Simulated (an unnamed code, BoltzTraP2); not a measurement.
# Band extrema and thermoelectric coefficients of KAgF2 (invented, alpha-NaFeO2 type)

Aim: where do the bands of KAgF2 (invented, alpha-NaFeO2 type) have their extrema, how heavy are electrons and holes, and what Seebeck coefficient follows?

Program: the unnamed code. Level of theory: DFT PBE, scalar-relativistic, plane waves, PAW. Results are calculated unless marked as measured.

## Step 1: Starting point

Symmetry: R-3m, No. 166, trigonal system. Conventional cell: a = 3.670 Å, b = 3.670 Å, c = 17.979 Å, α = 90.00°, β = 90.00°, γ = 120.00°. Nearest to K lie 6 F at 2.59 to 2.60 Å. Ag has 6 F at 2.59 to 2.60 Å nearest. Nearest to F lie 3 K at 2.59 to 2.60 Å and 3 Ag at 2.59 to 2.60 Å. Farther neighbours and most contacts between anions are not listed.

## Step 2: A first look on a coarse mesh

A coarse mesh with broad smearing shows cheaply whether there is a gap and how far the cell is from rest. The later settings follow from it.

Contents of input.yaml:

```yaml
crystal:
  lattice:
    - [1.834942, 1.059404, 5.992896]
    - [-1.834942, 1.059404, 5.992896]
    - [0.0, -2.118809, 5.992896]
  atoms:
    - { symbol: K, position: [1.0, 0.0, 0.0] }
    - { symbol: Ag, position: [0.5, 0.5, 0.5] }
    - { symbol: F, position: [0.25, 0.25, 0.25] }
    - { symbol: F, position: [0.75, 0.75, 0.75] }
kpoints:
  mp_grid: { grid: [6, 6, 6] }
hamiltonian:
  xc: pbe
scf:
  occupations: { method: gaussian, width: 0.1 }
output:
  forces: true
  stress: true
  eigenvalues: true
```

Started as:

```console
$ dft run input.yaml --threads 2 --pin off --max-ram 5120MiB --backend cpu --events-out ev --progress --plain --runs-dir out
```

Numbers of over 12 decimals in the logs are rounded to 6 here.

The log of the run:

```text
basis.fft_grid_basis auto: the FFT boxes are laid along the combinations [[1, 0, -1], [0, 1, -1], [0, 0, 1]] of the cell's own vectors, 3.670, 3.670 and 6.356 Å long. The dense box has 25×25×45 points. Along the cell's own vectors, as sized, it would have 45×45×45, 3.24 times as many. Of the 12 symmetry operations that the crystal satisfies within crystal.symmetry.tolerance (time reversal apart; of a slab, those that [...]
Engine: dft, aarch64-unknown-linux-gnu
Pseudopotentials: kind: paw
Pseudopotential: K, paw, valence charge 9, recommended cutoff 420 eV (normal), K.paw
Pseudopotential: Ag, paw, valence charge 19, recommended cutoff 420 eV (normal), Ag.paw
Pseudopotential: F, paw, valence charge 7, recommended cutoff 420 eV (normal), F.paw
Functional definition: PBE
  parameter kappa = 0.804
  parameter beta = 0.066725
  exchange = pbe_x(kappa = kappa, mu = beta*pi^2/3)
  correlation = pbe_c(beta = beta)
Crystal: 4 atoms, lattice volume = 69.899 Å³
Basis set: ecut = 420 eV, 1401 PW (Γ), FFT grids on a1−a3, a2−a3, a3, exchange–correlation on 50×50×90 points (8 copies of the dense FFT grid, shifted against one another)
Bands: 26, of which v1, the nominal top of the filled ones, is band 21 counted from 1 (20 counted from 0)
Symmetry: 12 space group operations
Space group: R-3m (ITA 166), of the structure as read, at distance tolerance 4.1e-5 Å
k-points: 32 of 216
Non-local potential: K, projectors of the file, l = 0: 3, l = 1: 2, l = 2: 2
Non-local potential: Ag, projectors of the file, l = 0: 3, l = 1: 2, l = 2: 2, l = 3: 1
Non-local potential: F, projectors of the file, l = 0: 2, l = 1: 2, l = 2: 1
PAW form: soft (Blöchl's): semilocal exchange-correlation on the pseudo side does not see the compensation charge
PAW one-centre angular grid: K, 110 points (default); XC on 64 Gauss nodes
PAW one-centre angular grid: Ag, 590 points (default); XC on 64 Gauss nodes
PAW one-centre angular grid: F, 110 points (default); XC on 64 Gauss nodes
Initial density: superposition of atomic densities (neutral atoms: chi_scale 0, normalization atom), corrected by the library's trained network
Initial wavefunctions: pseudopotential atomic-orbital guess
Functional: x = pbe(κ = 0.804, μ = 0.219515), c = pbe(β = 0.066725)
SCF iter   1: F=—  HF=-10746.720328 eV  |F-HF|=—  |Δ(HF+E_count)|=         —  Δρ=1.31e-3  dr2=7.57e-4  ethr=1.77e-3  ⟨swp⟩=6.3  Hψ=3618  notcnv=0
preconditioner: auto → Resta (q_TF=auto, 2.506 Å⁻¹)  ε∞=4.0  [insulator: Δε(μ)=1.861 eV  Ē_g=14.841 eV  σ=0.100 eV  W_gap=1.00  n_scr=22 (ndim 8)  ℏωp=25.9 eV  f_vac=0.103  D(μ)=0.00/eV (n_scr^D=0)  ε∞_Penn≈4.0]
SCF iter   2: F=—  HF=-10746.721184 eV  |F-HF|=—  |Δ(HF+E_count)|=   8.56e-4  Δρ=8.23e-4  dr2=1.92e-4  ethr=1.80e-6  ⟨swp⟩=2.3  Hψ=1771  notcnv=0
SCF iter   3: F=—  HF=-10746.721252 eV  |F-HF|=—  |Δ(HF+E_count)|=   6.84e-5  Δρ=3.48e-4  dr2=4.34e-5  ethr=4.56e-7  ⟨swp⟩=2.0  Hψ=1194  notcnv=0
automatic band count: iteration 3 solves 25 bands in place of 26: the levels show a gap, and the empty bands left out lie too high to hold charge; the band table lists the bands solved (type scf.n_extra_bands for more)
SCF iter   4: F=—  HF=-10746.721315 eV  |F-HF|=—  |Δ(HF+E_count)|=   6.33e-5  Δρ=8.01e-5  dr2=4.84e-6  ethr=1.03e-7  ⟨swp⟩=2.3  Hψ=1293  notcnv=0
SCF iter   5: F=—  HF=-10746.721319 eV  |F-HF|=—  |Δ(HF+E_count)|=   3.88e-6  Δρ=1.41e-5  dr2=1.65e-7  ethr=1.15e-8  ⟨swp⟩=2.0  Hψ=1129  notcnv=0
SCF iter   6: F=-10746.721320 eV  HF=-10746.721320 eV  |F-HF|=4.24e-9  |Δ(HF+E_count)|=   3.80e-7  Δρ=7.14e-6  dr2=2.35e-8  ethr=2.38e-10  ⟨swp⟩=5.0  Hψ=3352  notcnv=0
SCF 1 converged in 6 iterations: F = -10746.721320 eV  dr2 = 2.35e-8
  greatest PAW one-centre occupation: 1.000 electrons in one spin orbital (limit 2), on the Ag atom at site 1 (counted from 0), in its partial waves of l = 0
SCF converged after 6 iterations
Free energy (F): -10746.721320 eV
Harris-Foulkes:  -10746.721320 eV  (|F-HF|=4.24e-9)
Internal energy: -10746.721320 eV  (E = F + TS)
E sigma→0 (E₀):  -10746.721320 eV
Fermi energy:    5.911793 eV
--- Per-component energies (eV) ---
  E_band       = -517.059828
  E_kinetic    = 1196.098547
  E_local      = -4802.954095  (includes V_loc(G=0)·N_el)
  E_nonlocal   = 244.504742
  E_hartree    = 2013.003188
  E_xc         = -478.253611
  E_vxc        = -602.204661  (∫ρ·V_xc dr)
  E_paw        = -5088.741280  (= ΣΔE_a)
  E_vpaw       = -578.524909  (= ΣTr[D̂ρ^β])
  E_aug_tail   = 0.004473  (compensation charges beyond the density's cutoff)
  E_ewald      = -3830.383283
  E_smearing   = -0.000000  (= −TS)
  E_closure    = -0.000000  (closes the sum)
  Σ components = -10746.721320   (vs F -10746.721320, Δ=0.00e0)
--- Forces (eV/Å), atoms counted from 1 ---
  atom   1  K      0.00000000     0.00000000    -0.00000000
  atom   2  Ag     0.00000000     0.00000000    -0.00000000
  atom   3  F      0.00000000     0.00000001    -0.39941379
  atom   4  F      0.00000000    -0.00000001     0.39941379
  max |Σ_I F_I| component: 5.55e-17 eV/Å
--- Stress (GPa, compression-positive) ---
        0.479812       0.000000       0.000000
        0.000000       0.479812       0.000000
        0.000000       0.000000       0.378092
  P = ⅓ Tr σ = 0.4459 GPa (4.459 kbar)
--- Band table (eV; the first three rows and the last of 32) ---
  k-point 0: bands = [... 17 lower, 4.0206, 4.0843, 4.8303, 4.8303, 6.8418, 12.0646, 12.8725, 15.2048]
  k-point 1: bands = [... 17 lower, 4.1277, 4.1749, 4.8500, 4.8615, 7.4988, 12.1900, 13.2673, 14.9410]
  k-point 2: bands = [... 17 lower, 4.2676, 4.3204, 4.8014, 4.9341, 8.8905, 12.2815, 13.3657, 14.5198]
  k-point 31: bands = [... 17 lower, 4.0269, 4.0728, 4.9100, 4.9100, 7.6587, 10.3165, 13.3358, 15.0899]
```

It took 1.6 s on 2 threads of Arm Neoverse V2, shared host; peak memory 0.35 GiB; 2.9 s of CPU time.

This step gave:

* free energy: -10746.7213 eV
* pressure: 0.4459 GPa
* energy per atom: -2686.6803 eV
* volume per atom: 17.47 Å³
* VBM k: 0, 0, -0.5
* CBM k: 0, 0, 0
* gap on the ground-state mesh: 1.867 eV
* direct gap on the ground-state mesh: 2.012 eV

Force by atom:

```tsv
atom	x (eV/Å)	y (eV/Å)	z (eV/Å)	size
K1	0.000	0.000	0.000	0.000
Ag2	0.000	0.000	0.000	0.000
F3	0.000	0.000	-0.399	0.399
F4	0.000	0.000	0.399	0.399
```

The cell starts near rest (0.4 GPa), and the mesh shows a gap of 1.87 eV.

## Step 3: Relaxation

Gaps and masses hang on the geometry, which is therefore relaxed at this level first.

input.yaml, the sections that differ from step 2:

```yaml
kpoints:
  mp_grid: { grid: [9, 9, 9] }
scf:
  occupations: { method: gaussian, width: 0.02 }
output:
  forces: true
  stress: true
  eigenvalues: true
  write_density: true
  write_potential: true
  elf: true
  volumetric_format: npy
relax:
  adjacent_minimum: "off"
  f_tol: 0.005
  max_steps: 80
  cell: { stress_tol: 0.05 }
# crystal, hamiltonian: as in step 2
```

The log of the run:

```text
[...]
Crystal: 4 atoms, lattice volume = 69.899 Å³
Basis set: ecut = 420 eV, 1401 PW (Γ), FFT grids on a1−a2, a2, −a2+a3, exchange–correlation on 50×90×50 points (8 copies of the dense FFT grid, shifted against one another)
Bands: 26, of which v1, the nominal top of the filled ones, is band 21 counted from 1 (20 counted from 0)
Symmetry: 12 space group operations
[...]
k-points: 85 of 729
[...]
SCF iter   1: F=—  HF=-10746.720228 eV  |F-HF|=—  |Δ(HF+E_count)|=         —  Δρ=1.33e-3  dr2=7.75e-4  ethr=1.77e-3  ⟨swp⟩=6.6  Hψ=10012  notcnv=0
[...]
SCF iter   6: F=-10746.721283 eV  HF=-10746.721283 eV  |F-HF|=7.68e-9  |Δ(HF+E_count)|=   3.65e-7  Δρ=3.81e-6  dr2=8.58e-9  ethr=2.38e-10  ⟨swp⟩=11.1  Hψ=14910  notcnv=0
SCF 1 converged in 6 iterations: F = -10746.721283 eV  dr2 = 8.58e-9
[...]
relax step   1: F+E_penalty+E_count = -10746.72128339 eV  Δ(F+E_penalty+E_count) = +0.000e0 eV  max|allowed force component| = 3.994e-1 eV/Å  Δτ_max = 0.0000 Å  P = +0.446 GPa  Ω = 69.899 Å³  (6 SCF iters, dr2 threshold 1.00e-7 eV, accepted)
Crystal: 4 atoms, lattice volume = 70.680 Å³
[...]
iter 1 solved again at ethr=3.35e-4 eV; its pass at ethr=3.10e-3 eV (dr2=1.41e-1 eV) is discarded
[...]
SCF iter   7: F=-10746.750580 eV  HF=-10746.750580 eV  |F-HF|=2.12e-8  |Δ(HF+E_count)|=   2.85e-7  Δρ=1.52e-5  dr2=1.47e-7  ethr=9.52e-10  ⟨swp⟩=9.2  Hψ=15226  notcnv=0
SCF 2 converged in 7 iterations: F = -10746.750580 eV  dr2 = 1.47e-7
relax step   2: F+E_penalty+E_count = -10746.75057992 eV  Δ(F+E_penalty+E_count) = -2.930e-2 eV  max|allowed force component| = 1.485e-1 eV/Å  Δτ_max = 0.1229 Å  P = +0.062 GPa  Ω = 70.680 Å³  energy of the carried Pulay correction = -1.800e-3 eV  (7 SCF iters, dr2 threshold 4.00e-7 eV, accepted)
Basis set: ecut = 420 eV, 1399 PW (Γ), FFT grids on a1−a2, a2, −a2+a3, exchange–correlation on 50×90×50 points (8 copies of the dense FFT grid, shifted against one another)
[...]
SCF iter   6: F=-10746.757258 eV  HF=-10746.757258 eV  |F-HF|=7.57e-8  |Δ(HF+E_count)|=   5.28e-8  Δρ=1.40e-5  dr2=1.45e-7  ethr=9.52e-10  ⟨swp⟩=9.0  Hψ=14741  notcnv=0
SCF 3 converged in 6 iterations: F = -10746.757258 eV  dr2 = 1.45e-7
relax step   3: F+E_penalty+E_count = -10746.75725800 eV  Δ(F+E_penalty+E_count) = -6.678e-3 eV  max|allowed force component| = 5.253e-4 eV/Å  Δτ_max = 0.0294 Å  P = -0.047 GPa  Ω = 70.680 Å³  energy of the carried Pulay correction = -1.801e-3 eV  (6 SCF iters, dr2 threshold 4.00e-7 eV, accepted)
[...]
relax step   4: F+E_penalty+E_count = -10746.75762044 eV  Δ(F+E_penalty+E_count) = -3.624e-4 eV  max|allowed force component| = 3.978e-3 eV/Å  Δτ_max = 0.0004 Å  P = -0.014 GPa  Ω = 70.614 Å³  energy of the carried Pulay correction = -1.648e-3 eV  (5 SCF iters, dr2 threshold 8.33e-8 eV, accepted)
[...]
relax step   5: F+E_penalty+E_count = -10746.75772858 eV  Δ(F+E_penalty+E_count) = -1.081e-4 eV  max|allowed force component| = 7.857e-4 eV/Å  Δτ_max = 0.0016 Å  P = +0.001 GPa  Ω = 70.583 Å³  energy of the carried Pulay correction = -1.578e-3 eV  (6 SCF iters, dr2 threshold 8.89e-9 eV, accepted)
[...]
relax step   6: F+E_penalty+E_count = -10746.75991288 eV  Δ(F+E_penalty+E_count) = -2.184e-3 eV  max|allowed force component| = 7.554e-4 eV/Å  Δτ_max = 0.0000 Å  P = +0.055 GPa  Ω = 70.583 Å³  stress off target by 1.01e-1 GPa  SCF on the basis re-selected at this cell (its energy is not comparable with the rows above)  (6 SCF iters)
[...]
relax step   7: F+E_penalty+E_count = -10746.75993119 eV  Δ(F+E_penalty+E_count) = -1.830e-5 eV  max|allowed force component| = 3.014e-4 eV/Å  Δτ_max = 0.0019 Å  P = +0.023 GPa  Ω = 70.625 Å³  energy of the carried Pulay correction = -9.784e-5 eV  (5 SCF iters, dr2 threshold 2.53e-8 eV, accepted)
[...]
SCF iter   6: F=-10746.760040 eV  HF=-10746.760040 eV  |F-HF|=0.00e0  |Δ(HF+E_count)|=  1.49e-10  Δρ=8.41e-8  dr2=2.80e-12  ethr=1.00e-12  ⟨swp⟩=5.7  Hψ=9145  notcnv=0
SCF 8 converged in 6 iterations: F = -10746.760040 eV  dr2 = 2.80e-12
relax step   8: F+E_penalty+E_count = -10746.76004038 eV  Δ(F+E_penalty+E_count) = -1.092e-4 eV  max|allowed force component| = 3.103e-4 eV/Å  Δτ_max = 0.0000 Å  P = +0.024 GPa  Ω = 70.625 Å³  stress off target by 3.52e-2 GPa  SCF on the basis re-selected at this cell (its energy is not comparable with the rows above)  (6 SCF iters)
[...]
SCF converged after 6 iterations
Free energy (F): -10746.760040 eV
[...]
Internal energy: -10746.760040 eV  (E = F + TS)
E sigma→0 (E₀):  -10746.760040 eV
Fermi energy:    6.064546 eV
[...]
--- Forces (eV/Å), atoms counted from 1 ---
  atom   1  K      0.00000000    -0.00000000     0.00000000
  atom   2  Ag    -0.00000000     0.00000000    -0.00000000
  atom   3  F      0.00000000    -0.00000000     0.00031028
  atom   4  F     -0.00000000     0.00000000    -0.00031028
  max |Σ_I F_I| component: 5.78e-19 eV/Å
--- Stress (GPa, compression-positive) ---
        0.035157       0.000000      -0.000000
        0.000000       0.035157       0.000000
       -0.000000       0.000000       0.002400
  P = ⅓ Tr σ = 0.0242 GPa (0.242 kbar)
--- Band table (eV; the first three rows and the last of 85) ---
  k-point 0: bands = [... 17 lower, 4.1434, 4.2740, 5.0862, 5.0862, 6.9634, 11.9631, 12.4161, 14.7882, ... 1 higher]
  k-point 1: bands = [... 17 lower, 4.1983, 4.2968, 5.0792, 5.0905, 7.2887, 11.9803, 12.6132, 14.6883, ... 1 higher]
  k-point 2: bands = [... 17 lower, 4.3045, 4.3562, 5.0025, 5.1073, 8.0874, 11.9997, 13.1463, 14.6121, ... 1 higher]
  k-point 84: bands = [... 17 lower, 4.1999, 4.2794, 5.0579, 5.1351, 8.0373, 10.3550, 13.1268, 14.3430, ... 1 higher]
--- Relaxed structure (6 steps of the walk, 6 accepted, 2 SCFs on fresh bases) ---
  F+E_penalty+E_count = -10746.76004038 eV   max|allowed force component| = 3.103e-4 eV/Å   (the final SCF, on the basis selected at the relaxed cell)
  cell:  # Å, volume = 70.6252 Å³
    - [1.859200, 1.073409, 5.898168]
    - [-1.859200, 1.073409, 5.898168]
    - [0, -2.146819, 5.898168]
  atoms:
    - { symbol: K, position: [1.0, 0.0, 0.0] }
    - { symbol: Ag, position: [0.5, 0.5, 0.5] }
    - { symbol: F, position: [0.244578, 0.244578, 0.244578] }
    - { symbol: F, position: [0.755422, 0.755422, 0.755422] }
```

Elapsed: 46 s, on 2 threads; peak memory 0.42 GiB; 75 s of CPU time.

Relaxation path:

```tsv
step	energy less that of the first step (eV)	largest force component (eV/Å)	pressure (GPa)	volume (Å³)
1	0.0000	0.3994	0.45	69.90
2	-0.0293	0.1485	0.06	70.68
3	-0.0360	0.0005	-0.05	70.68
4	-0.0363	0.0040	-0.01	70.61
5	-0.0364	0.0008	0.00	70.58
6*	-0.0386	0.0008	0.06	70.58
7	-0.0386	0.0003	0.02	70.63
8*	-0.0388	0.0003	0.02	70.63
```

Relaxation steps marked * repeat the geometry before them on a plane-wave basis chosen anew for their cell, so energy and pressure can jump there.

Forces are held to the 12 operations that the run works with; a distortion that breaks them can't arise in this run.

```tsv
conventional cell, symmetrised	before	after	change
a (Å)	3.670	3.718	+1.3 %
b (Å)	3.670	3.718	+1.3 %
c (Å)	17.979	17.695	-1.6 %
volume (Å³/atom)	17.47	17.66	+1.0 %
```

The atoms that moved most (Å, as changes of fractional coordinates times the final cell):

```tsv
atom	dx	dy	dz	length
F4	0.000	0.000	0.096	0.096
F3	0.000	0.000	-0.096	0.096
```

The relaxed structure:

```cif
data_structure
_symmetry_space_group_name_H-M 'P 1'
_symmetry_Int_Tables_number 1
_cell_length_a 6.2767
_cell_length_b 6.2767
_cell_length_c 6.2767
_cell_angle_alpha 34.460
_cell_angle_beta 34.460
_cell_angle_gamma 34.460
_cell_volume 70.63
loop_
_atom_site_label
_atom_site_type_symbol
_atom_site_fract_x
_atom_site_fract_y
_atom_site_fract_z
_atom_site_occupancy
K1 K 0.00000 0.00000 0.00000 1
Ag2 Ag 0.50000 0.50000 0.50000 1
F3 F 0.24458 0.24458 0.24458 1
F4 F 0.75542 0.75542 0.75542 1
```

Numbers from this step:

* free energy: -10746.7600 eV
* pressure: 0.02424 GPa
* energy per atom: -2686.6900 eV
* volume per atom: 17.66 Å³
* VBM k: 0.1111, 0.1111, -0.3333
* gap on the ground-state mesh: 1.798 eV
* direct gap on the ground-state mesh: 1.877 eV

ELF in the ac plane of the conventional cell at fractional y = 0.000, with atoms of K and Ag and F within 0.2 Å of it. It is the smooth field of the valence electrons, not physical close to the nuclei.

Values, 24 rows by 14 columns, each cell a mean:
```
0.79 0.82 0.80 0.62 0.30 0.07 0.04 0.05 0.04 0.11 0.41 0.71 0.83 0.81
0.41 0.34 0.21 0.09 0.07 0.15 0.24 0.27 0.21 0.10 0.06 0.12 0.27 0.37
0.01 0.01 0.02 0.04 0.07 0.11 0.13 0.14 0.12 0.09 0.05 0.03 0.02 0.01
0.04 0.03 0.03 0.05 0.08 0.12 0.14 0.15 0.14 0.10 0.07 0.04 0.03 0.04
0.50 0.45 0.29 0.14 0.08 0.11 0.15 0.17 0.14 0.10 0.09 0.19 0.36 0.47
0.66 0.74 0.76 0.55 0.23 0.07 0.05 0.05 0.05 0.11 0.34 0.65 0.77 0.71
0.73 0.73 0.64 0.41 0.16 0.06 0.06 0.07 0.05 0.06 0.24 0.51 0.70 0.74
0.28 0.22 0.11 0.06 0.11 0.29 0.44 0.48 0.39 0.20 0.07 0.06 0.15 0.24
0.01 0.01 0.01 0.03 0.09 0.17 0.23 0.24 0.21 0.13 0.06 0.02 0.01 0.01
0.05 0.04 0.03 0.04 0.06 0.12 0.17 0.18 0.15 0.10 0.05 0.03 0.04 0.05
0.30 0.27 0.19 0.11 0.08 0.13 0.22 0.27 0.21 0.11 0.09 0.14 0.22 0.28
0.70 0.63 0.50 0.33 0.16 0.07 0.05 0.05 0.05 0.10 0.22 0.40 0.56 0.66
0.62 0.57 0.45 0.29 0.14 0.07 0.07 0.07 0.06 0.08 0.18 0.35 0.50 0.59
0.22 0.19 0.13 0.08 0.08 0.17 0.27 0.30 0.23 0.12 0.07 0.09 0.16 0.20
0.03 0.03 0.02 0.03 0.05 0.09 0.12 0.12 0.11 0.07 0.04 0.02 0.02 0.03
0.02 0.01 0.01 0.03 0.11 0.24 0.33 0.35 0.31 0.20 0.08 0.02 0.01 0.02
0.42 0.35 0.21 0.08 0.07 0.21 0.35 0.40 0.32 0.16 0.08 0.12 0.27 0.38
0.71 0.76 0.73 0.51 0.21 0.05 0.03 0.04 0.03 0.09 0.31 0.61 0.75 0.74
0.70 0.74 0.70 0.47 0.19 0.07 0.07 0.07 0.06 0.09 0.27 0.58 0.74 0.73
0.35 0.29 0.18 0.09 0.09 0.13 0.17 0.19 0.16 0.11 0.08 0.11 0.22 0.32
0.02 0.02 0.03 0.05 0.07 0.10 0.12 0.12 0.11 0.09 0.06 0.04 0.02 0.02
0.03 0.02 0.02 0.04 0.07 0.13 0.18 0.19 0.17 0.11 0.06 0.03 0.02 0.02
0.58 0.52 0.36 0.17 0.06 0.11 0.19 0.23 0.17 0.09 0.10 0.23 0.43 0.55
0.72 0.81 0.85 0.72 0.38 0.07 0.02 0.03 0.03 0.17 0.52 0.79 0.84 0.78
```
Columns run along a (3.7 Å), rows up along c (17.7 Å), edges of the conventional cell, whose origin can differ from the input's. Atoms in or near the plane, at fractional coordinates: K at (0.00, 0.00), Ag at (0.00, 0.50), F at (0.00, 0.24), F at (0.00, 0.76).

Valence density in the ac plane of the conventional cell at fractional y = 0.000, with atoms of K and Ag and F within 0.2 Å of it. It is the smooth field of the valence electrons, not physical close to the nuclei.

Ten steps, logarithmic in the rise over the least value, from '0' (0 e/Å³) to '9' (14 e/Å³), each cell a mean:
```
66531000002456
21100011100012
00000111110000
00001122211000
33211112111123
98531000002368
76421000001256
10000111110001
00000111110000
00000111100000
44211111111234
99742100013589
98642100012578
22111111111122
00000011100000
00000111110000
21100111110011
87521000001367
87521000011367
21111122211112
00001122210000
00000111110000
33210001000123
76531000002467
```
Columns run along a (3.7 Å), rows up along c (17.7 Å), edges of the conventional cell, whose origin can differ from the input's. Atoms in or near the plane, at fractional coordinates: K at (0.00, 0.00), Ag at (0.00, 0.50), F at (0.00, 0.24), F at (0.00, 0.76).

Electrostatic potential energy in the ac plane of the conventional cell at fractional y = 0.000, with atoms of K and Ag and F within 0.2 Å of it. With pseudopotentials it is smooth inside the atoms' cores, unlike the true potential.

Ten even steps from '_' (-33 eV) to '@' (11 eV), each cell a mean:
```
__..--##%%@@@@@@@@@@%%**::..
%%%%@@@@@@@@@@@@@@@@@@@@%%%%
@@@@@@@@@@@@@@@@@@@@@@@@@@@@
@@@@@@@@@@@@%%%%%%@@@@@@@@@@
%%@@@@@@@@@@%%%%%%@@@@@@@@@@
____++@@@@@@@@@@@@@@@@%%--__
==++%%@@@@@@@@@@@@@@@@@@##==
@@@@@@@@@@%%%%%%%%%%@@@@@@@@
@@@@@@@@@@@@%%%%%%@@@@@@@@@@
@@@@@@@@@@@@@@@@@@@@@@@@@@@@
**##%%@@@@@@@@@@@@@@@@%%####
__..--++%%@@@@@@@@@@##==::__
..::==**%%@@@@@@@@@@%%++--..
%%%%%%@@@@@@@@@@@@@@@@@@%%%%
@@@@@@@@@@@@@@@@@@@@@@@@@@@@
@@@@@@@@@@%%%%%%%%%%@@@@@@@@
@@@@@@@@@@%%%%%%%%@@@@@@@@@@
..--##@@@@@@@@@@@@@@@@@@++::
..::**@@@@@@@@@@@@@@@@@@++::
@@@@@@@@@@%%%%%%%%@@@@@@@@@@
@@@@@@@@@@@@%%%%%%@@@@@@@@@@
@@@@@@@@@@@@@@@@@@@@@@@@@@@@
**##%%@@@@@@@@@@@@@@@@%%%%##
____::**%%@@@@@@@@@@##++..__
```
Columns run along a (3.7 Å; values clipped at the 3rd and 97th percentile), rows up along c (17.7 Å), edges of the conventional cell, whose origin can differ from the input's. Atoms in or near the plane, at fractional coordinates: K at (0.00, 0.00), Ag at (0.00, 0.50), F at (0.00, 0.24), F at (0.00, 0.76).

[end of part 1 of 3]

[Launcher and loader lines and one remark on files are left out of these logs.]

[Logs are printed without paths, hosts, clocks, repeated set-up lines and the standing remarks that a program may print on its own settings, such as how far it seeks lower states.]

[Hosts, paths, dates, database ids (printed as entryN), source tags and the programs' standing remarks are cut or masked in the printed files.]
